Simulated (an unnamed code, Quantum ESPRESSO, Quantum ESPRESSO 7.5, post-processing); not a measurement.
# Thickness dependence of honeycomb BeS

What does each added layer of honeycomb BeS bring in screening, and what does it do to the gap?

Calculated with Quantum ESPRESSO 7.5; plane-wave DFT, PBEsol, GBRV ultrasoft pseudopotentials (geometry by the unnamed code with PAW datasets; geometry under PBE and PBE-D3(BJ)).

This is a report of a sequence of runs, with most program output left out.

## Step 1: Starting point

The cell holds 2 atoms: 1 S and 1 Be. Its edges and angles: a = 3.460 Å, b = 3.460 Å, c = 17.000 Å, α = 90.0°, β = 90.0°, γ = 120.0°. It derives from BeS. Vacuum lies along c.

As a file:

```cif
data_structure
_symmetry_space_group_name_H-M 'P 1'
_symmetry_Int_Tables_number 1
_cell_length_a 3.4600
_cell_length_b 3.4600
_cell_length_c 17.0000
_cell_angle_alpha 90.000
_cell_angle_beta 90.000
_cell_angle_gamma 120.000
_cell_volume 176.25
loop_
_atom_site_label
_atom_site_type_symbol
_atom_site_fract_x
_atom_site_fract_y
_atom_site_fract_z
_atom_site_occupancy
S1 S 0.66667 0.33333 0.50000 1
Be2 Be 0.33333 0.66667 0.50000 1
```

This sheet is a model structure: its symmetry is held, and its stability is not tested here.

## Step 2: Relaxation with the unnamed code, 1 layer

A relaxation in the unnamed code fixes the structure of this slab for the runs on it.

input.yaml reads:

```yaml
crystal:
  lattice:
    - [3.46, 0.0, 0.0]
    - [-1.73, 2.9964478971, 0.0]
    - [0.0, 0.0, 17.0]
  atoms:
    - { symbol: S, position: [0.6666666667, 0.3333333333, 0.5] }
    - { symbol: Be, position: [0.3333333333, 0.6666666667, 0.5] }
kpoints:
  mp_grid: { grid: [12, 12, 1] }
hamiltonian:
  xc: pbe
scf:
  occupations: { method: fermi_dirac, width: 0.05 }
  convergence: { dr2_threshold: 1.0e-08 }
efield:
  axis: 3
  dipole_correction: true
  ramp_position: 0.97
  ramp_width: 0.04
relax:
  f_tol: 0.01
  cell: { fix: [c, alpha, beta] }
output:
  write_potential: true
  write_density: true
  volumetric_format: npy
```

Launch:

```bash
> dft run input.yaml --threads 2 --pin off --max-ram 4096MiB --backend cpu --events-out ev --progress --plain --runs-dir out
```

Elapsed: 5.6 s, on 2 threads of Arm Neoverse V1, shared host; peak memory 0.39 GiB.

Relaxation path:

```csv
step,energy less that of the first step (eV),largest force component (eV/Å),pressure (GPa),volume (Å³)
1,0.0000,0.0000,-0.07,176.25
2,-0.0001,0.0000,-0.04,175.99
3,-0.0002,0.0000,0.00,175.68
4*,-0.0002,0.0000,0.00,175.68
```

Relaxation steps marked * repeat the geometry before them on a plane-wave basis chosen anew for their cell, so energy and pressure can jump there.

```csv
cell as run,before,after,change
a (Å),3.460,3.454,-0.2 %
b (Å),3.460,3.454,-0.2 %
```

Final coordinates:

```
S Be
1.0
     3.45435    0.00000    0.00000
    -1.72718    2.99156    0.00000
     0.00000    0.00000   17.00000
S Be
1 1
Direct
  0.66667 0.33333 0.50000
  0.33333 0.66667 0.50000
```

Read from the output:

| Quantity | Value |
| --- | --- |
| free energy | -996.5572 eV |
| Fermi energy | -2.366 eV |
| gap by band count | 4.476 eV |
| symmetry operations | 6 |
| dipole along the normal | -1.68e-6 e·Å |
| vacuum level at the upper face over a Fermi level inside the gap | 4.194 eV |
| vacuum level at the lower face over a Fermi level inside the gap | 4.194 eV |

## Step 3: SCF with pw.x, 1 layer: no field

The zero-field run is the reference. tefield and dipfield are on already, so that all runs share k-points and boundary.

Level of this step: plane-wave DFT, PBEsol, GBRV ultrasoft pseudopotentials (Quantum ESPRESSO 7.5).

n1.f0.in reads:

```
&control
  prefix = 'n1.f0'
  outdir = './out'
  pseudo_dir = './pseudo'
  calculation = 'scf'
  tprnfor = .true.
  tefield = .true.
  dipfield = .true.
/
&system
  ibrav = 0
  nat = 2
  ntyp = 2
  ecutwfc = 40
  ecutrho = 200
  occupations = 'smearing'
  smearing = 'fd'
  degauss = 0.004
  edir = 3
  emaxpos = 0.97
  eopreg = 0.04
  eamp = 0.0
  nbnd = 9
/
&electrons
  conv_thr = 1e-09
  mixing_beta = 0.4
  electron_maxstep = 120
  mixing_mode = 'plain'
/
ATOMIC_SPECIES
  S   32.0600  s_pbesol_v1.4.uspp.F.UPF
  Be  9.0122  be_pbesol_v1.4.uspp.F.UPF
CELL_PARAMETERS angstrom
  3.45435364144082 -0.00000000000000 -0.00000000000000
  -1.72717682072041 2.99155800714304 -0.00000000000000
  -0.00000000000000 -0.00000000000000 17.00000000000000
ATOMIC_POSITIONS crystal
  S   0.666666666667 0.333333333333 0.500000187071
  Be  0.333333333333 0.666666666667 0.499999812929
K_POINTS automatic
  12 12 1 0 0 0
```

Launch:

```bash
> OMP_NUM_THREADS=1 mpirun -n 2 pw.x -nk 2 -in n1.f0.in > n1.f0.out
```

Numbers from this step:

- free energy: -710.6165 eV
- Fermi energy: -2.845 eV
- dipole along the normal: 0 e·Å
- valence top, on the run's zero: -4.613 eV
- conduction bottom, on the run's zero: -0.2038 eV
- gap by band count: 4.409 eV

The run needed 10 iterations to bring the estimated error under 1e-09 Ry.

## Step 4: Potential by pp.x, 1 layer

The vacuum level is read from the electrostatic potential (plot_num = 11), averaged over planes.

n1.f0.pot.in reads:

```
&inputpp
  prefix = 'n1.f0'
  outdir = './out'
  filplot = 'n1.f0.pot.dat'
  plot_num = 11
/
```

Launch:

```bash
> OMP_NUM_THREADS=1 mpirun -n 2 pp.x -in n1.f0.pot.in > n1.f0.pot.out
```

Read from the output:

| Item | Value |
| --- | --- |
| slope of the potential above | 2.47e-5 eV/Å |
| upper vacuum line continued to the top atoms, over the valence top | 6.471 eV |
| slope of the potential below | -2.19e-5 eV/Å |
| lower vacuum line continued to the bottom atoms, over the valence top | 6.471 eV |
| vacuum level at the upper face over the valence top of the mesh | 6.472 eV |
| vacuum level at the lower face over the valence top of the mesh | 6.472 eV |

Electrostatic potential energy of an electron, with the sawtooth; zero at the highest filled level of the SCF mesh. Table of potential energy, planar mean by z:

```csv
z (Å),"potential energy, planar mean (eV)"
0.0,6.47
0.5,6.47
1.0,6.47
1.5,6.47
2.0,6.47
2.5,6.47
3.0,6.47
3.5,6.47
4.0,6.47
4.5,6.47
5.0,6.47
5.5,6.46
6.0,6.44
6.5,6.33
7.0,5.82
7.5,3.54
8.0,-5.59
8.5,-14.3
9.0,-5.59
9.5,3.54
10.0,5.82
10.5,6.33
11.0,6.44
11.5,6.46
12.0,6.47
12.5,6.47
13.0,6.47
13.5,6.47
14.0,6.47
14.5,6.47
15.0,6.47
15.5,6.47
16.0,6.47
16.5,6.47
```

## Step 5: SCF with pw.x, 1 layer: field 0.1 V/Å

eamp is the field in Hartree atomic units (1 a.u. = 51.42 V/Å). With dipfield on, it is the field in the vacuum beside an isolated sheet. The run starts from the density of the one before.

n1.f1.in, as its differences from the input of step 3:

```diff
@@ -1,3 +1,3 @@
 &control
-  prefix = 'n1.f0'
+  prefix = 'n1.f1'
   outdir = './out'
@@ -21,3 +21,3 @@
   eopreg = 0.04
-  eamp = 0.0
+  eamp = 0.00194469
   nbnd = 9
@@ -29,2 +29,3 @@
   mixing_mode = 'plain'
+  startingpot = 'file'
 /
```

Launch:

```bash
> cp -r out/n1.f0.save out/n1.f1.save
> OMP_NUM_THREADS=1 mpirun -n 2 pw.x -nk 2 -in n1.f1.in > n1.f1.out
```

This step gave:

- free energy: -710.6172 eV
- Fermi energy: -2.858 eV
- dipole along the normal: 0.01434 e·Å
- valence top, on the run's zero: -4.599 eV
- conduction bottom, on the run's zero: -0.1900 eV

## Step 6: Electrostatic potential, 1 layer

n1.f1.pot.in reads:

```
&inputpp
  prefix = 'n1.f1'
  outdir = './out'
  filplot = 'n1.f1.pot.dat'
  plot_num = 11
/
```

Launch:

```bash
> OMP_NUM_THREADS=1 mpirun -n 2 pp.x -in n1.f1.pot.in > n1.f1.pot.out
```

This step gave:

```
slope of the potential above                                          : 0.1000 eV/Å
upper vacuum line continued to the top atoms, over the valence top    : 6.346 eV
slope of the potential below                                          : 0.09998 eV/Å
lower vacuum line continued to the bottom atoms, over the valence top : 6.598 eV
```

The slope in the vacuum is 0.100 eV/Å for an applied 0.10 V/Å, as it should be.

## Step 7: Band structure, 1 layer: no field

A bands run reads the converged density and follows the path given under K_POINTS.

n1.f0.bands.in, as its differences from the input of step 5:

```diff
@@ -1,7 +1,6 @@
 &control
-  prefix = 'n1.f1'
+  prefix = 'n1.f0.bands'
   outdir = './out'
   pseudo_dir = './pseudo'
-  calculation = 'scf'
-  tprnfor = .true.
+  calculation = 'bands'
   tefield = .true.
@@ -21,3 +20,3 @@
   eopreg = 0.04
-  eamp = 0.00194469
+  eamp = 0.0
   nbnd = 9
@@ -25,7 +24,6 @@
 &electrons
-  conv_thr = 1e-09
+  conv_thr = 1e-07
   mixing_beta = 0.4
   electron_maxstep = 120
-  mixing_mode = 'plain'
-  startingpot = 'file'
+  mixing_mode = 'local-TF'
 /
@@ -41,3 +39,7 @@
   Be  0.333333333333 0.666666666667 0.499999812929
-K_POINTS automatic
-  12 12 1 0 0 0
+K_POINTS crystal_b
+4
+  0.0000000000 0.0000000000 0.0000000000 12
+  0.5000000000 0.0000000000 0.0000000000 12
+  0.3333333333 0.3333333333 0.0000000000 12
+  0.0000000000 0.0000000000 0.0000000000 1
```

Launch:

```bash
> cp -r out/n1.f0.save out/n1.f0.bands.save
> cp out/n1.f0.xml out/n1.f0.bands.xml
> OMP_NUM_THREADS=1 mpirun -n 2 pw.x -nk 2 -in n1.f0.bands.in > n1.f0.bands.out
```

This step gave:

* dipole along the normal: 0 e·Å
* valence top, on the run's zero: -4.613 eV
* conduction bottom, on the run's zero: -0.2038 eV

Band numbers count within the set of bands kept for display. The electronic bands at the labelled points (eV, zero at the highest filled level of the SCF mesh; v1 is the highest filled band, c1 the lowest empty one):

```csv
point,v3,v2,v1,c1,c2,c3,c4
Γ,-2.08,-0.54,-0.54,5.02,6.31,6.41,6.52
halfway,-2.76,-1.38,-1.35,5.59,6.42,6.60,7.61
M,-4.52,-1.95,-0.30,4.41,5.36,9.25,9.66
halfway,-4.33,-2.71,-0.17,4.50,6.82,8.99,9.49
K,-3.87,-3.68,0.00,4.54,8.02,9.40,9.62
halfway,-3.01,-1.86,-1.16,6.14,6.50,6.94,7.81
Γ,-2.08,-0.54,-0.54,5.02,6.31,6.41,6.52
```

Along this path the valence top lies at K and the conduction bottom at M.

## Step 8: Polarisability from the dipole between 0 and 0.1 V/A, 1 layer

Numbers from this step:

```
change of slope in the vacuum : 0.10000 eV/Å
polarisability a cell         : 2.066 Å³
sheet polarisability 4πα/A    : 2.512 Å
```

The change of the potential energy, second field less first by z:

```csv
z (Å),"change of the potential energy, second field less first (eV)"
0.0,-0.362
0.5,-0.674
1.0,-0.624
1.5,-0.574
2.0,-0.524
2.5,-0.474
3.0,-0.424
3.5,-0.374
4.0,-0.324
4.5,-0.274
5.0,-0.224
5.5,-0.174
6.0,-0.126
6.5,-0.0796
7.0,-0.0402
7.5,-0.0141
8.0,-0.00383
8.5,0
9.0,0.00383
9.5,0.0143
10.0,0.0407
10.5,0.0804
11.0,0.127
11.5,0.175
12.0,0.225
12.5,0.275
13.0,0.325
13.5,0.375
14.0,0.425
14.5,0.475
15.0,0.525
15.5,0.575
16.0,0.625
16.5,0.604
```

## Step 9: Relaxation with the unnamed code, 2 layers

Level of this step: plane-wave DFT, PBE-D3(BJ), unnamed-code PAW (unnamed code).

System of this step: honeycomb BeS, 2 layers, AA' stacking. The cell holds 4 atoms: 2 S and 2 Be. Its edges and angles: a = 3.460 Å, b = 3.460 Å, c = 20.300 Å, α = 90.0°, β = 90.0°, γ = 120.0°. It derives from BeS. Vacuum lies along c.

input.yaml, the sections that differ from step 2:

```yaml
crystal:
  lattice:
    - [3.46, 0.0, 0.0]
    - [-1.73, 2.9964478971, 0.0]
    - [0.0, 0.0, 20.3]
  atoms:
    - { symbol: S, position: [0.6666666667, 0.3333333333, 0.4187192118] }
    - { symbol: Be, position: [0.3333333333, 0.6666666667, 0.4187192118] }
    - { symbol: S, position: [0.3333333333, 0.6666666667, 0.5812807882] }
    - { symbol: Be, position: [0.6666666667, 0.3333333333, 0.5812807882] }
hamiltonian:
  xc: pbe
  dispersion: d3bj
# kpoints, scf, efield, relax, output: as in step 2
```

Launch:

```bash
> dft run input.yaml --threads 2 --pin off --max-ram 4096MiB --backend cpu --events-out ev --progress --plain --runs-dir out
```

It took 25 s on 2 threads; peak memory 0.39 GiB.

Relaxation path:

```csv
step,energy less that of the first step (eV),largest force component (eV/Å),pressure (GPa),volume (Å³)
1,0.0000,0.1879,-0.34,210.46
2,-0.0221,0.3520,0.12,209.58
3,-0.1313,0.4387,0.30,208.50
4,-0.3186,0.6223,0.24,207.97
5,-0.5038,0.5349,0.41,209.78
6,-0.4865,0.7042,-0.49,209.96
7,-0.5443,0.3692,-0.65,209.46
8,-0.5691,0.0266,-0.02,208.16
9,-0.5693,0.0006,-0.01,207.72
10*,-0.5693,0.0006,-0.01,207.72
```

Relaxation steps marked * repeat the geometry before them on a plane-wave basis chosen anew for their cell, so energy and pressure can jump there. Relaxation step 6 was tried and not accepted.

Forces are held to the 6 operations that the run works with; a distortion that breaks them can't arise in this run.

```csv
cell as run,before,after,change
a (Å),3.460,3.437,-0.7 %
b (Å),3.460,3.437,-0.7 %
```

The atoms that moved most (Å, along periodic axes as changes of fractional coordinates times the final cell, across vacuum about the mean position):

```csv
atom,dx,dy,dz,length
Be2,0.000,0.000,0.869,0.869
Be4,0.000,0.000,-0.869,0.869
S3,0.000,0.000,-0.248,0.248
S1,0.000,0.000,0.248,0.248
```

Final coordinates:

```xyz
4
Lattice="3.4374 0.0000 0.0000 -1.7187 2.9768 0.0000 0.0000 0.0000 20.3000" Properties=species:S:1:pos:R:3
S     1.7187    0.9923    8.7483
Be    0.0000    1.9846    9.3693
S     0.0000    1.9846   11.5517
Be    1.7187    0.9923   10.9307
```

Numbers from this step:

```
free energy                                                      : -1994.3887 eV
Fermi energy                                                     : -1.392 eV
gap by band count                                                : 3.749 eV
dipole along the normal                                          : -1.86e-5 e·Å
vacuum level at the upper face over a Fermi level inside the gap : 4.564 eV
vacuum level at the lower face over a Fermi level inside the gap : 4.564 eV
```

## Step 10: Self-consistent run, 2 layers: no field

Level of this step: plane-wave DFT, PBEsol, GBRV ultrasoft pseudopotentials (Quantum ESPRESSO 7.5).

n2.f0.in reads:

```
&control
  prefix = 'n2.f0'
  outdir = './out'
  pseudo_dir = './pseudo'
  calculation = 'scf'
  tprnfor = .true.
  tefield = .true.
  dipfield = .true.
/
&system
  ibrav = 0
  nat = 4
  ntyp = 2
  ecutwfc = 40
  ecutrho = 200
  occupations = 'smearing'
  smearing = 'fd'
  degauss = 0.004
  edir = 3
  emaxpos = 0.97
  eopreg = 0.04
  eamp = 0.0
  nbnd = 14
/
&electrons
  conv_thr = 1e-09
  mixing_beta = 0.4
  electron_maxstep = 120
  mixing_mode = 'plain'
/
ATOMIC_SPECIES
  S   32.0600  s_pbesol_v1.4.uspp.F.UPF
  Be  9.0122  be_pbesol_v1.4.uspp.F.UPF
CELL_PARAMETERS angstrom
  3.43735012071650 0.00000000000000 -0.00000000000000
  -1.71867506035825 2.97683252624200 0.00000000000000
  -0.00000000000000 0.00000000000000 20.30000000000000
ATOMIC_POSITIONS crystal
  S   0.666666666667 0.333333333333 0.430950787861
  Be  0.333333333333 0.666666666667 0.461541719948
  S   0.333333333333 0.666666666667 0.569049128281
  Be  0.666666666667 0.333333333333 0.538458363909
K_POINTS automatic
  12 12 1 0 0 0
```

Launch:

```bash
> OMP_NUM_THREADS=1 mpirun -n 2 pw.x -nk 2 -in n2.f0.in > n2.f0.out
```

Numbers from this step:

* free energy: -1421.8975 eV
* Fermi energy: -2.004 eV
* dipole along the normal: 0 e·Å
* valence top, on the run's zero: -3.231 eV
* conduction bottom, on the run's zero: 0.3837 eV
* gap by band count: 3.615 eV

## Step 11: Electrostatic potential, 2 layers

n2.f0.pot.in reads:

```
&inputpp
  prefix = 'n2.f0'
  outdir = './out'
  filplot = 'n2.f0.pot.dat'
  plot_num = 11
/
```

Launch:

```bash
> OMP_NUM_THREADS=1 mpirun -n 2 pp.x -in n2.f0.pot.in > n2.f0.pot.out
```

Numbers from this step:

* slope of the potential above: 1.32e-5 eV/Å
* upper vacuum line continued to the top atoms, over the valence top: 6.447 eV
* slope of the potential below: -9.48e-6 eV/Å
* lower vacuum line continued to the bottom atoms, over the valence top: 6.447 eV
* vacuum level at the upper face over the valence top of the mesh: 6.447 eV
* vacuum level at the lower face over the valence top of the mesh: 6.447 eV

## Step 12: Ground state, 2 layers: field 0.1 V/Å

n2.f1.in, as its differences from the input of step 10:

```diff
@@ -1,3 +1,3 @@
 &control
-  prefix = 'n2.f0'
+  prefix = 'n2.f1'
   outdir = './out'
@@ -21,3 +21,3 @@
   eopreg = 0.04
-  eamp = 0.0
+  eamp = 0.00194469
   nbnd = 14
@@ -29,2 +29,3 @@
   mixing_mode = 'plain'
+  startingpot = 'file'
 /
```

Launch:

```bash
> cp -r out/n2.f0.save out/n2.f1.save
> OMP_NUM_THREADS=1 mpirun -n 2 pw.x -nk 2 -in n2.f1.in > n2.f1.out
```

Read from the output:

- free energy: -1421.8988 eV
- Fermi energy: -1.99 eV
- dipole along the normal: 0.02594 e·Å
- valence top, on the run's zero: -3.216 eV
- conduction bottom, on the run's zero: 0.3989 eV

## Step 13: Potential by pp.x, 2 layers

n2.f1.pot.in reads:

```
&inputpp
  prefix = 'n2.f1'
  outdir = './out'
  filplot = 'n2.f1.pot.dat'
  plot_num = 11
/
```

Launch:

```bash
> OMP_NUM_THREADS=1 mpirun -n 2 pp.x -in n2.f1.pot.in > n2.f1.pot.out
```

Read from the output:

```
slope of the potential above                                          : 0.1000 eV/Å
upper vacuum line continued to the top atoms, over the valence top    : 6.358 eV
slope of the potential below                                          : 0.09999 eV/Å
lower vacuum line continued to the bottom atoms, over the valence top : 6.536 eV
```

The slope in the vacuum is 0.100 eV/Å for an applied 0.10 V/Å, as it should be.

## Step 14: Band structure, 2 layers: no field

n2.f0.bands.in, as its differences from the input of step 12:

```diff
@@ -1,7 +1,6 @@
 &control
-  prefix = 'n2.f1'
+  prefix = 'n2.f0.bands'
   outdir = './out'
   pseudo_dir = './pseudo'
-  calculation = 'scf'
-  tprnfor = .true.
+  calculation = 'bands'
   tefield = .true.
@@ -21,3 +20,3 @@
   eopreg = 0.04
-  eamp = 0.00194469
+  eamp = 0.0
   nbnd = 14
@@ -25,7 +24,6 @@
 &electrons
-  conv_thr = 1e-09
+  conv_thr = 1e-07
   mixing_beta = 0.4
   electron_maxstep = 120
-  mixing_mode = 'plain'
-  startingpot = 'file'
+  mixing_mode = 'local-TF'
 /
@@ -43,3 +41,7 @@
   Be  0.666666666667 0.333333333333 0.538458363909
-K_POINTS automatic
-  12 12 1 0 0 0
+K_POINTS crystal_b
+4
+  0.0000000000 0.0000000000 0.0000000000 12
+  0.5000000000 0.0000000000 0.0000000000 12
+  0.3333333333 0.3333333333 0.0000000000 12
+  0.0000000000 0.0000000000 0.0000000000 1
```

Launch:

```bash
> cp -r out/n2.f0.save out/n2.f0.bands.save
> cp out/n2.f0.xml out/n2.f0.bands.xml
> OMP_NUM_THREADS=1 mpirun -n 2 pw.x -nk 2 -in n2.f0.bands.in > n2.f0.bands.out
```

Numbers from this step:

```
dipole along the normal              : 0 e·Å
valence top, on the run's zero       : -3.231 eV
conduction bottom, on the run's zero : 0.3839 eV
```

Band numbers count within the set of bands kept for display. The electronic bands at the labelled points (eV, zero at the highest filled level of the SCF mesh; v1 is the highest filled band, c1 the lowest empty one):

```csv
point,v4,v3,v2,v1,c1,c2,c3,c4
Γ,-1.19,-0.92,0.00,0.00,5.43,5.64,5.83,5.83
halfway,-2.41,-2.12,-0.65,-0.61,4.60,5.60,6.32,6.58
M,-2.77,-2.57,-1.23,-1.19,3.62,5.66,5.79,6.55
halfway,-3.62,-2.47,-1.96,-1.26,4.82,6.27,6.50,6.84
K,-4.28,-3.08,-1.68,-1.68,5.33,6.45,6.45,9.02
halfway,-3.19,-2.15,-1.32,-0.57,5.69,5.80,6.60,6.80
Γ,-1.19,-0.92,0.00,0.00,5.43,5.64,5.83,5.83
```

Along this path the valence top lies at Γ and the conduction bottom at M.

## Step 15: Polarisability from the dipole between 0 and 0.1 V/A, 2 layers

Numbers from this step:

- polarisability a cell: 3.735 Å³
- sheet polarisability 4πα/A: 4.588 Å

Table of change of the potential energy, second field less first by z:

z (Å), change of the potential energy, second field less first (eV) and a bar from the least value:
```
        0     -0.392 #######
        1     -0.685 
        2     -0.585 ##
        3     -0.485 ####
        4     -0.385 #######
        5     -0.285 #########
        6     -0.185 ###########
        7     -0.091 #############
        8     -0.028 ###############
        9     -0.015 ###############
       10     -0.003 ###############
       11      0.013 ################
       12      0.022 ################
       13      0.068 #################
       14      0.158 ###################
       15      0.257 #####################
       16      0.357 #######################
       17      0.457 ##########################
       18      0.557 ############################
       19      0.657 ##############################
       20      0.159 ###################
```

[end of part 1 of 2]

[Logs are printed without paths, hosts, clocks, repeated set-up lines and the standing remarks that a program may print on its own settings, such as how far it seeks lower states.]

[Hosts, paths, dates, database ids (printed as entryN), source tags and the programs' standing remarks are cut or masked in the printed files.]

[Maps of the electrostatic potential energy from the unnamed code leave out the sawtooth potential of an applied field or a dipole correction, so their vacuum need not be flat; planar profiles and work functions include it.]
